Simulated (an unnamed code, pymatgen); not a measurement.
## From a powder pattern to the unit cell

A single-phase powder gives the lines below with X-rays of λ = 0.7749 Å. It contains In, Cu, S and Si. Its calculated density is 4.06 g/cm³.

Simulated with pymatgen: kinematic powder X-ray diffraction, neutral independent atoms without anomalous dispersion, Lorentz-polarisation factor of an unpolarised beam without monochromator; isotropic B of 0.35 Å² (In), 0.35 Å² (Cu), 0.47 Å² (S) and 0.45 Å² (Si). Listed are lines of intensity 1 or more between 2° and 25°.

```
2θ (°)   d (Å)      I
 8.941  4.9708   11.7
14.210  3.1324  100.0
15.423  2.8874   12.0
15.706  2.8358   11.0
17.855  2.4967   15.9
18.263  2.4414    3.4
21.878  2.0417   23.0
22.081  2.0232    3.4
23.677  1.8886    5.5
23.990  1.8643   36.6
24.176  1.8502    2.5
```

Q: What are the crystal system, the lattice parameters and the possible space groups?

A cell with tetragonal axes accounts for every line: 1/d² = (h² + k²)/a² + l²/c². Least squares over the listed lines gives 1/a² = 0.029986 and 1/c² = 0.010486 Å⁻².

| 2θ (°) | 1/d² obs | hkl | 1/d² calc |
| --- | --- | --- | --- |
| 8.941 | 0.04047 | 101 | 0.04047 |
| 14.210 | 0.10191 | 112 | 0.10192 |
| 15.423 | 0.11994 | 200 | 0.11994 |
| 15.706 | 0.12436 | 103 | 0.12436 |
| 17.855 | 0.16042 | 211 | 0.16042 |
| 18.263 | 0.16778 | 004 | 0.16777 |
| 21.878 | 0.23988 | 220 | 0.23989 |
| 22.081 | 0.24430 | 213 | 0.24430 |
| 23.677 | 0.28037 | 301 | 0.28036 |
| 23.990 | 0.28772 | 204 | 0.28772 |
| 24.176 | 0.29213 | 105 | 0.29213 |

Cell: a = 5.7748 Å, c = 9.7656 Å; volume 325.7 Å³.

All indices obey h+k+l=2n, so the lattice is body-centred (I). The space group sets no further condition on zones or rows. Absences alone leave I4, I-4, I4/m, I422, I4mm, I-4m2, I-42m and I4/mmm; intensities must choose among them. The listed lines don't settle it: they also obey conditions that the true group lacks (for one, hk0: k=2n; hhl: 2h+l=4n), since the lines that break them are weak, overlapped or out of range. Groups such as I4_1/amd, I4_1md, I-42d, I4_1/a, I4_1 and I4_122, each with conditions of its own, can't be excluded from this list.

The cell's mass is ρV/1.6605 = 797 u, which 2 × InCu2SiS4 (398.26 u each) matches.

The pattern was computed from this structure, InCu2SiS4, I-42m (no. 121):

| site | atom | x | y | z |
| --- | --- | --- | --- | --- |
| 2a | In | 0 | 0 | 0 |
| 4d | Cu | 1/2 | 0 | 1/4 |
| 8i | S | 0.7918 | 0.7918 | 0.3638 |
| 2b | Si | 1/2 | 1/2 | 0 |

The structure is made up (other elements in a known structure type) and was relaxed with DFT (PBE) in that symmetry; it need not be stable.

What the underlying runs cost (InCu2SiS4), all on 4 threads of Arm Neoverse V1, shared host:

| program | run | level | atoms | k-mesh | cutoff | wall time |
| --- | --- | --- | --- | --- | --- | --- |
| pymatgen | X-ray powder pattern | – | – | – | – | 1.5 s |
| unnamed code | cell relaxation | PBE, spin-polarised | 8 | 7×7×7 | 420 eV | 2.6 min |

[Logs are printed without paths, hosts, clocks, repeated set-up lines and the standing remarks that a program may print on its own settings, such as how far it seeks lower states.]

[A formula made up here can match a known compound.]
